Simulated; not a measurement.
# Stack of 1T-SnSe2 under alpha-Al2Se3 ferroelectric layer, upper layer turned by 180° in a perpendicular field, part 2 of 2

What dipole does a perpendicular field induce in the stack of 1T-SnSe2 under alpha-Al2Se3 ferroelectric layer, upper layer turned by 180°, and does the gap follow? A positive field points along +c.

Plane-wave DFT, PBE-D3(BJ), built-in PAW.

So far. Step 2 (Relaxing the slab): The lattice constant a goes from 3.830 to 3.770 Å.

### Step 3. Single point, field 0, start network

A sawtooth potential applies the field, turning back in the middle of the vacuum. With the dipole correction the typed value is the field outside the slab. The induced dipole is small, so the SCF threshold is tight.

The cell differs from the one that the last finished run ended in (c 54.623 → 31.231 Å).

input.yaml reads:

```yaml
crystal:
  lattice:
    - [3.7699536623, 0.0, 0.0]
    - [-1.8849768312, 3.2648756427, 0.0]
    - [0.0, 0.0, 31.2314031271]
  atoms:
    - { symbol: Se, position: [0.6666666667, 0.3333333333, 0.2881714908] }
    - { symbol: Sn, position: [0.0, 0.0, 0.3399291347] }
    - { symbol: Se, position: [0.3333333333, 0.6666666667, 0.3918306474] }
    - { symbol: Se, position: [0.3333333333, 0.6666666667, 0.5124472241] }
    - { symbol: Al, position: [0.0, 0.0, 0.5483542035] }
    - { symbol: Se, position: [0.0, 0.0, 0.6225753526] }
    - { symbol: Al, position: [0.6666666667, 0.3333333333, 0.6724840373] }
    - { symbol: Se, position: [0.3333333333, 0.6666666667, 0.7118285092] }
kpoints:
  mp_grid: { grid: [12, 12, 1] }
  band_path:
    path: [[0, 0, 0], [0.5, 0, 0], [0.33333333, 0.33333333, 0], [0, 0, 0]]
    npoints: 16
hamiltonian:
  xc: pbe
  dispersion: d3bj
scf:
  occupations: { method: fermi_dirac, width: 0.02585 }
  convergence: { dr2_threshold: 1.0e-10 }
efield:
  axis: 3
  dipole_correction: true
  ramp_position: 0.97
  ramp_width: 0.06
  amplitude: 0
output:
  dos: { projected: true, e_range: [-6, 5] }
  write_potential: true
  write_density: true
  volumetric_format: npy
  elf: true
```

The run is started by

```console
> dft run input.yaml --threads 4 --pin off --max-ram 6144MiB --backend cpu --events-out ev --progress --plain --runs-dir out
```

Numbers of over 12 decimals in the logs are rounded to 6 here.

The log of the run:

```text
[...]
Crystal: 8 atoms, lattice volume = 384.410 Å³
Basis set: ecut = 420 eV, 7545 PW (Γ)
Bands: 60, of which v1, the nominal top of the filled ones, is band 50 counted from 1 (49 counted from 0)
Symmetry: 6 space group operations
[...]
k-points: 19 of 144 (time reversal used)
[...]
SCF iter   1: F=—  HF=-34451.985471 eV  |F-HF|=—  |Δ(HF+E_count)|=         —  Δρ=1.77e-3  dr2=3.05e-1  ethr=1.77e-3  p=-0.009 e·Å  D=-4.34e-3 V/Å  ΔV_dip=0.14 eV  dr2_dipole=1.21e-1  V_vac-E_F(+/−)=5.53/5.40 eV  ⟨swp⟩=9.2  Hψ=4914  notcnv=0  defer=6
efield: sawtooth ramp at fractional position 0.9700 (set: `efield.ramp_position`, or a place that a band, a saddle search or an elastic batch's reference lends), width 0.0600; the density the first Hamiltonian is built on has a dipole p = -0.009 e·Å; the dipole correction subtracts the counter field D = -4.34e-3 V/Å, which shifts the + side's vacuum level by +0.14 eV against the − side's; the planar-averaged density in the ramp window peaks in size at 1.2e-5 e/Å³
[...]
SCF iter   2: F=—  HF=-34452.107428 eV  |F-HF|=—  |Δ(HF+E_count)|=   1.22e-1  Δρ=6.20e-3  dr2=6.09e0  ethr=3.05e-4  p=-0.153 e·Å  D=-7.21e-2 V/Å  ΔV_dip=2.25 eV  dr2_dipole=4.16e0  V_vac-E_F(+/−)=6.83/4.57 eV  ⟨swp⟩=3.4  Hψ=1665  notcnv=0  defer=73  recentre
[...]
SCF iter  21: F=-34451.937083 eV  HF=-34451.937083 eV  |F-HF|=7.28e-11  |Δ(HF+E_count)|=  2.18e-11  Δρ=1.38e-8  dr2=1.66e-11  ethr=1.00e-12  p=-0.087 e·Å  D=-4.11e-2 V/Å  ΔV_dip=1.28 eV  dr2_dipole=1.15e-11  V_vac-E_F(+/−)=6.44/5.15 eV  ⟨swp⟩=12.9  Hψ=3674  notcnv=0
SCF 1 converged in 21 iterations: F = -34451.937083 eV  dr2 = 1.66e-11
[...]
NSCF: frozen V_eff on 49 k-points
efield: sawtooth ramp at fractional position 0.9700 (kept from the solve that this one continues, or follows in the run), width 0.0600; the density the first Hamiltonian is built on has a dipole p = -0.087 e·Å; the dipole correction subtracts the counter field D = -4.11e-2 V/Å, which shifts the + side's vacuum level by +1.28 eV against the − side's; the planar-averaged density in the ramp window peaks in size at 7.5e-6 e/Å³
WARN: The output density's exchange-correlation potential varies sharply where the density is thin. Do not read a vacuum level from v_tot or v_xc, or from such a field of the output density. On a cell that repeats whose density bears no net charge and no dipole along the vacuum's axis use v_es (v_loc + v_h of the components); under efield.dipole_correction with no amplitude use v_es + v_field, which holds any externa [...]
SCF converged after 21 iterations
Stability not told: four more passes, on both sides of the state, did not bear out a value that the check read (what they give back stands 4.3e-1 off what the trial steps together say and has a step dependence of 2.1e-3, where 8.6e-2 is allowed for the two together; they point to 9.3e-1, and to 4.9e-1 with those two taken off, where more than the noise floor of 8.8e-6 is asked); the value that it reports is 8.6e-1: no lower mode is shown, and none is ruled out
Free energy (F): -34451.937083 eV
[...]
Internal energy: -34451.934902 eV  (E = F + TS)
E sigma→0 (E₀):  -34451.935992 eV
Entropy (-TS):   -0.002180 eV (-0.273 meV/atom)
Fermi energy:    0.908606 eV
Dipole field:    D = -0.041088 V/Å  (p = -0.087287 e·Å, saw-weighted, corrected)
Work function:   Φ+ = 6.4361 eV   Φ− = 5.1529 eV
Levels:          The Fermi level and band energies are counted from a zero that moves with the ramp; work functions are not
[...]
--- Band table (eV; the first three rows and the last of 19) ---
  k-point 0: bands = [... 46 lower, 0.3744, 0.3744, 0.8037, 0.8037, 1.9091, 2.7897, 3.4602, 3.9776, ... 6 higher]
  k-point 1: bands = [... 46 lower, 0.1777, 0.2294, 0.4828, 0.8555, 2.2947, 3.2014, 3.9121, 4.3349, ... 6 higher]
  k-point 2: bands = [... 46 lower, -0.1887, 0.1254, 0.2055, 0.8434, 2.5302, 3.6131, 4.1541, 4.4213, ... 6 higher]
  k-point 18: bands = [... 46 lower, -1.0485, -0.8357, -0.7590, 0.5190, 1.8804, 3.1018, 4.1717, 5.1517, ... 6 higher]
```

Elapsed: 2.9 min, on 4 threads of Arm Neoverse N1, shared host; peak memory 1.3 GiB; 11 min of CPU time.

The column dr2 measures how far the density is from self-consistency, as an energy; F and HF (Harris–Foulkes) agree once it is small.

Numbers from this step:

```yaml
energy_at_zero_smearing: -34451.9360 eV
dipole_along_the_normal: -0.08729 e·Å
gap_along_the_path: 0.05621 eV
smallest_direct_gap_along_the_path: 0.4834 eV
step_between_the_vacuum_levels: 1.283 eV
ionisation_energy_upper_face: 6.480 eV
electron_affinity_upper_face: 6.424 eV
ionisation_energy_lower_face: 5.197 eV
gap_the_smaller_of_path_and_mesh: 0.05621 eV
```

Running mean over a fixed 2.7 Å (it still follows the layers) of the planar mean; the ramp of the sawtooth is left out. Table of electron's electrostatic potential energy less the Fermi level by z:

| z (Å) | electron's electrostatic potential energy less the Fermi level (eV) |
| --- | --- |
| 4 | 5.15 |
| 5 | 5.15 |
| 6 | 5.11 |
| 7 | 4.34 |
| 8 | 1.54 |
| 9 | -1.75 |
| 10 | -3.39 |
| 11 | -3.59 |
| 12 | -2.31 |
| 13 | 0.611 |
| 14 | 2.70 |
| 15 | 0.711 |
| 16 | -2.92 |
| 17 | -3.43 |
| 18 | -1.68 |
| 19 | -0.939 |
| 20 | -2.24 |
| 21 | -3.10 |
| 22 | -1.73 |
| 23 | 1.66 |
| 24 | 5.04 |
| 25 | 6.35 |
| 26 | 6.43 |
| 27 | 6.44 |
| 28 | 6.44 |

The density of states has structure finer than the step of the table below, so its rows give means over 0.2 eV, whole bins alone (the curve runs from -6 to 1.99 eV). Peaks (eV: height): -5.75: 9.39, -4.18: 10.8, -3.63: 11.2, -2.80: 11.9, -1.56: 12.9, -0.87: 9.56, -0.51: 10.9.

Density of states against energy, zero at the Fermi level of the run, which the smearing sets inside the gap; means over each step:

energy (eV), density of states (states/eV a cell) and a bar:
```
     -5.8        3.5 #############
     -5.6        0.9 ##
     -5.4        2.2 ########
     -5.2        2.5 #########
     -5.0        2.5 #########
     -4.8        3.1 ############
     -4.6        2.4 ########
     -4.4        2.4 ########
     -4.2        7.1 ##############################
     -4.0        4.4 ##################
     -3.8        4.2 #################
     -3.6        6.9 #############################
     -3.4        5.7 ########################
     -3.2        6.5 ############################
     -3.0        4.7 ###################
     -2.8        6.3 ##########################
     -2.6        4.8 ####################
     -2.4        5.6 #######################
     -2.2        4.9 ####################
     -2.0        5.6 #######################
     -1.8        5.7 ########################
     -1.6        7.0 ##############################
     -1.4        5.5 #######################
     -1.2        6.1 ##########################
     -1.0        5.6 #######################
     -0.8        5.7 ########################
     -0.6        4.4 ##################
     -0.4        4.7 ###################
     -0.2        1.6 #####
      0.0        0.6 
      0.2        0.6 
      0.4        0.8 #
      0.6        0.9 ##
      0.8        1.2 ###
      1.0        1.8 ######
      1.2        1.5 ####
      1.4        1.2 ###
      1.6        1.5 ####
      1.8        0.7 #
```

Projected DOS per atom over height of the atomic layer and energy from the Fermi level. Layers: Se Sn Se Se Al Se Al Se from below.

Ten even steps from '_' (0.00 states/eV) to '@' (2.36 states/eV), each cell a mean:
```
________..______
..::..__________
::::::__________
......__________
__..____________
______________..
__________**__@@
..__..____++__@@
**__**____--__**
%%__%%..__--..--
**__**..__--..--
--__----__==..--
::..::**__--..::
--::--**........
==::==**..::..::
::::--**::--..::
::..::++::==....
......--..--....
::::::..________
..::..____......
__________::::::
______::::::____
```
Columns: height of the atomic layer (Å) from 9 to 22.2 (not evenly spaced); rows upwards: energy from the Fermi level (eV) from -5.96 to 1.96.

The electronic bands at the labelled points (eV, zero at the Fermi level of the run, which the smearing sets inside the gap):

| point | band 47 | band 48 | band 49 | band 50 | band 51 | band 52 | band 53 | band 54 |
| --- | --- | --- | --- | --- | --- | --- | --- | --- |
| Γ | -0.53 | -0.53 | -0.10 | -0.10 | 1.00 | 1.88 | 2.55 | 3.07 |
| halfway | -1.47 | -0.82 | -0.82 | -0.18 | 1.16 | 2.40 | 3.10 | 3.44 |
| M | -1.58 | -1.09 | -0.84 | -0.47 | 0.01 | 1.65 | 2.15 | 2.73 |
| halfway | -1.71 | -1.55 | -1.41 | -0.49 | 0.77 | 2.26 | 2.97 | 3.66 |
| K | -1.96 | -1.74 | -1.67 | -0.39 | 0.97 | 2.19 | 3.26 | 4.24 |
| halfway | -1.36 | -1.19 | -0.91 | -0.62 | 1.51 | 3.11 | 3.48 | 3.91 |
| Γ | -0.53 | -0.53 | -0.10 | -0.10 | 1.00 | 1.88 | 2.55 | 3.07 |

Electrostatic potential energy in the ca plane at fractional y = 1.000, with atoms of Sn and Al and Se within 0.2 Å of it. With pseudopotentials it is smooth inside the atoms' cores, unlike the true potential.

Ten even steps from '0' (-16 eV) to '9' (7 eV), each cell a mean:
```
99999999999999999998740799127899999998851032
99999999999999999998862021057899999998864000
99999999999999999988876323577889999998876544
99999999999999999987777777777778999998766777
99999999999999999876677888876678999987656788
99999999999999999986677777776678999988666778
99999999999999999988777555677788999998776666
99999999999999999998874100267889999998875212
99999999999999999998850376037899999998862010
99999999999999999998740999317899999998750153
```
Columns run along c (16.0 Å, from fractional 0.06 to 0.57 of the cell; values clipped at the 3rd and 97th percentile), rows up along a (3.8 Å). Atoms in or near the plane, at fractional coordinates: Sn at (0.34, 0.00), Al at (0.55, 0.00).

Valence density in the ca plane at fractional y = 1.000, with atoms of Sn and Al and Se within 0.2 Å of it. It is the smooth field of the valence electrons, not physical close to the nuclei.

Ten steps, logarithmic in the rise over the least value, from '0' (0 e/Å³) to '9' (14 e/Å³), each cell a mean:
```
00000000000000000000124798521000000000011101
00000000000000000001123565321100000000112111
00000000000000000011122232222110000001122211
00000000000000000112222111122211000001222211
00000000000000000112222111122221000001222211
00000000000000000112222111122221000001222211
00000000000000000011222222222211000001122211
00000000000000000001122344321110000000112211
00000000000000000000124687521100000000011111
00000000000000000000125899631000000000011100
```
Columns run along c (16.0 Å, from fractional 0.06 to 0.57 of the cell), rows up along a (3.8 Å). Atoms in or near the plane, at fractional coordinates: Sn at (0.34, 0.00), Al at (0.55, 0.00).

ELF in the ca plane at fractional y = 1.000, with atoms of Sn and Al and Se within 0.2 Å of it. It is the smooth field of the valence electrons, not physical close to the nuclei.

Ten even steps from '0' (0.00) to '9' (0.86), each cell a mean:
```
01221001221000000001221003998536862000000000
23332222332210000012466314888889851112211000
56543223456542000245678743467899742456554210
77764224677775100467788742123555435788876531
88763113678886201578877641000112236999988642
88763224678876200477887641011233336899887631
77653223567764100356788742346787633677765420
34433223344321000124577634678899842234332100
12232002321100000001343104998768861000000000
01221001221000000000110113998315862000000000
```
Columns run along c (16.0 Å, from fractional 0.27 to 0.79 of the cell), rows up along a (3.8 Å). Atoms in or near the plane, at fractional coordinates: Sn at (0.34, 0.00), Al at (0.55, 0.00), Se at (0.62, 0.00).

The gap is 0.06 eV, with the valence edge 6.48 eV and the conduction edge 6.42 eV under the upper vacuum level.

### Step 4. Single point, field 0.1 V/Å

Changes to input.yaml since step 3:

```diff
@@ -28,7 +28,6 @@
   dipole_correction: true
-  ramp_position: 0.97
-  ramp_width: 0.06
-  amplitude: 0
+  ramp_position: 0.9648
+  ramp_width: 0.0704
+  amplitude: 0.1
 output:
-  dos: { projected: true, e_range: [-6, 5] }
   write_potential: true
@@ -36,2 +35 @@
   volumetric_format: npy
-  elf: true
```

The log of the run:

```text
[...]
Crystal: 8 atoms, lattice volume = 384.410 Å³
Basis set: ecut = 420 eV, 7545 PW (Γ)
Bands: 60, of which v1, the nominal top of the filled ones, is band 50 counted from 1 (49 counted from 0)
Symmetry: 6 space group operations
[...]
k-points: 19 of 144 (time reversal used)
[...]
k-point 0: bands = [... 46 lower, 0.3800, 0.3800, 0.8139, 0.8139, 1.8912, 2.7941, 3.4470, 3.9917, ... 6 higher]
  k-point 1: bands = [... 46 lower, 0.1840, 0.2167, 0.4932, 0.8648, 2.2774, 3.2062, 3.8986, 4.3478, ... 6 higher]
  k-point 2: bands = [... 46 lower, -0.1815, 0.1426, 0.1924, 0.8523, 2.5156, 3.6167, 4.1369, 4.4272, ... 6 higher]
  k-point 18: bands = [... 46 lower, -1.0379, -0.8547, -0.7703, 0.5355, 1.8651, 3.1089, 4.1776, 5.1378, ... 6 higher]
[key lines of the parts left out:]
SCF converged after 21 iterations
Free energy (F): -34451.933511 eV
Fermi energy:    0.908498 eV
Dipole field:    D = 0.007475 V/Å  (p = 0.015880 e·Å, saw-weighted, corrected)
```

Run time: 64 s. Hardware: 4 threads; peak memory 1.1 GiB; 4.2 min of CPU time.

The dipole is 0.0159 e·Å, 0.103 e·Å from its value without field, and the gap 0.032 eV.

### Step 5. Atoms held, field -0.1 V/Å

Changes to input.yaml since step 4:

```diff
@@ -30,3 +30,3 @@
   ramp_width: 0.0704
-  amplitude: 0.1
+  amplitude: -0.1
 output:
```

The log of the run:

```text
[...]
Crystal: 8 atoms, lattice volume = 384.410 Å³
Basis set: ecut = 420 eV, 7545 PW (Γ)
Bands: 60, of which v1, the nominal top of the filled ones, is band 50 counted from 1 (49 counted from 0)
Symmetry: 6 space group operations
[...]
k-points: 19 of 144 (time reversal used)
[...]
k-point 0: bands = [... 46 lower, 0.3657, 0.3657, 0.7901, 0.7901, 1.9284, 2.7836, 3.4754, 3.9602, ... 6 higher]
  k-point 1: bands = [... 46 lower, 0.1682, 0.2445, 0.4692, 0.8428, 2.3135, 3.1947, 3.9277, 4.3187, ... 6 higher]
  k-point 2: bands = [... 46 lower, -0.1990, 0.1051, 0.2208, 0.8313, 2.5469, 3.6075, 4.1705, 4.4136, ... 6 higher]
  k-point 18: bands = [... 46 lower, -1.0622, -0.8145, -0.7461, 0.4994, 1.8977, 3.0921, 4.1636, 5.1665, ... 6 higher]
[key lines of the parts left out:]
SCF converged after 19 iterations
Free energy (F): -34451.950954 eV
Fermi energy:    0.908802 eV
Dipole field:    D = -0.089458 V/Å  (p = -0.190043 e·Å, saw-weighted, corrected)
```

The job ended after 61 s (4 threads; peak memory 1.1 GiB; 4 min of CPU time).

The dipole is -0.190 e·Å, -0.103 e·Å from its value without field, and the gap 0.086 eV.

### Step 6. Response, atoms held

This step: plane-wave DFT, PBE-D3(BJ), built-in PAW; response to a field along the normal, atoms held.

The dipoles give the slope, and the difference of two potentials shows where the field is screened.

This step gave:

| Quantity | Value |
| --- | --- |
| equivalent conductor thickness p/(ε₀AE) | 15.14 Å |
| distance between the outer atoms | 13.23 Å |

The dipole of the cell by applied field:

| applied field (V/Å) | dipole of the cell (e·Å) |
| --- | --- |
| -0.1000 | -0.190 |
| 0.0000 | -0.0873 |
| 0.1000 | 0.0159 |

Local field over the applied field, running mean. From the potentials at -0.1 and 0.1 V/Å; running mean over 2.8 Å. The local field over applied field by z:

z (Å), local field over applied field and a bar from the least value:
```
      4.5      0.998 ##############################
      5.0      0.995 ##############################
      5.5      0.985 ##############################
      6.0      0.959 #############################
      6.5      0.899 ###########################
      7.0      0.787 ########################
      7.5      0.637 ###################
      8.0      0.471 ##############
      8.5      0.307 #########
      9.0      0.170 #####
      9.5      0.083 ###
     10.0      0.041 #
     10.5      0.024 #
     11.0      0.022 #
     11.5      0.022 #
     12.0      0.020 #
     12.5      0.022 #
     13.0      0.032 #
     13.5      0.044 #
     14.0      0.049 ##
     14.5      0.049 ##
     15.0      0.042 #
     15.5      0.030 #
     16.0      0.019 #
     16.5      0.012 
     17.0      0.006 
     17.5      0.001 
     18.0     -0.002 
     18.5     -0.002 
     19.0      0.005 
     19.5      0.015 #
     20.0      0.016 #
     20.5      0.014 
     21.0      0.028 #
     21.5      0.063 ##
     22.0      0.129 ####
     22.5      0.248 #######
     23.0      0.410 ############
     23.5      0.581 #################
     24.0      0.733 ######################
     24.5      0.858 ##########################
     25.0      0.939 ############################
     25.5      0.977 #############################
     26.0      0.992 ##############################
     26.5      0.997 ##############################
     27.0      0.999 ##############################
```

Electrons, planar mean, per unit field. Induced electron density against z:

| z (Å) | induced electron density (e/Å³ per V/Å) |
| --- | --- |
| 4.5 | 4.9e-6 |
| 5.0 | 1.6e-5 |
| 5.5 | 5.2e-5 |
| 6.0 | 1.6e-4 |
| 6.5 | 4.4e-4 |
| 7.0 | 0.00113 |
| 7.5 | 0.00245 |
| 8.0 | 0.00348 |
| 8.5 | 0.00206 |
| 9.0 | 9.8e-4 |
| 9.5 | 3.9e-4 |
| 10.0 | -5.3e-4 |
| 10.5 | -3.3e-4 |
| 11.0 | 4.7e-4 |
| 11.5 | 3.2e-4 |
| 12.0 | -1.2e-4 |
| 12.5 | -6.2e-6 |
| 13.0 | -3.8e-4 |
| 13.5 | -3.5e-4 |
| 14.0 | -7.5e-5 |
| 14.5 | 1.9e-4 |
| 15.0 | 3.7e-4 |
| 15.5 | 1.9e-4 |
| 16.0 | 6.2e-5 |
| 16.5 | 5.9e-6 |
| 17.0 | -1.5e-4 |
| 17.5 | 4.4e-5 |
| 18.0 | 2.7e-4 |
| 18.5 | 1.4e-4 |
| 19.0 | -1.1e-4 |
| 19.5 | -3.6e-4 |
| 20.0 | -5.4e-4 |
| 20.5 | 5.6e-5 |
| 21.0 | 0.00104 |
| 21.5 | 3.9e-5 |
| 22.0 | -0.00150 |
| 22.5 | -0.00165 |
| 23.0 | -0.00268 |
| 23.5 | -0.00294 |
| 24.0 | -0.00162 |
| 24.5 | -6.8e-4 |
| 25.0 | -2.5e-4 |
| 25.5 | -8.5e-5 |
| 26.0 | -2.7e-5 |
| 26.5 | -8.1e-6 |
| 27.0 | -2.3e-6 |

The smaller of the gaps on the path and on the k-mesh, counted as 0 under 0.03 eV. The gap by applied field:

| applied field (V/Å) | gap (eV) |
| --- | --- |
| -0.1000 | 0.0856 |
| 0.0000 | 0.0562 |
| 0.1000 | 0.0322 |

By hand: between -0.1 and 0.1 V/Å the dipole changes by 0.2059 e·Å, a slope of 1.030 e·Å²/V. A perfect conductor of thickness t has p = ε₀AEt, so t = 180.95 × 1.030 / 12.308 = 15.14 Å (e/ε₀ = 180.95 V·Å, A in Å²).

The induced dipole is that of a conductor 15.14 Å thick.

### Step 7. Outcome

- gap without field: 0.0562 eV
- ionisation energy, upper face: 6.48 eV
- electron affinity, upper face: 6.42 eV
- step between the vacuum levels: 1.28 eV
- equivalent conductor thickness, atoms held: 15.1 Å

What this shows: The induced dipole equals that of a perfect conductor 15.14 Å thick, while the outer atoms lie 13.23 Å apart; an out-of-plane ε follows only once a thickness t is chosen, by 1 − 1/ε = 15.14 Å / t. The two faces differ: the vacuum level above lies 1.28 eV higher than the one below. The gap goes from 0.06 eV to 0.09 eV at -0.1 V/Å. Semilocal functionals give gaps that are too small, and excitons are not included. Spin-orbit coupling is left out, which matters for the bands of elements this heavy.

[Logs are printed without paths, hosts, clocks, repeated set-up lines and the standing remarks that a program may print on its own settings, such as how far it seeks lower states.]

[Hosts, paths, dates, database ids (printed as entryN), source tags and the programs' standing remarks are cut or masked in the printed files.]

[Maps of the electrostatic potential energy from the program leave out the sawtooth potential of an applied field or a dipole correction, so their vacuum need not be flat; planar profiles and work functions include it.]

[The density of states shown here was stored with 400 of the rows of the run's finer table, so its peaks can read low, often by over a quarter, or be missed, and its means over a window can be off by a tenth or more.]
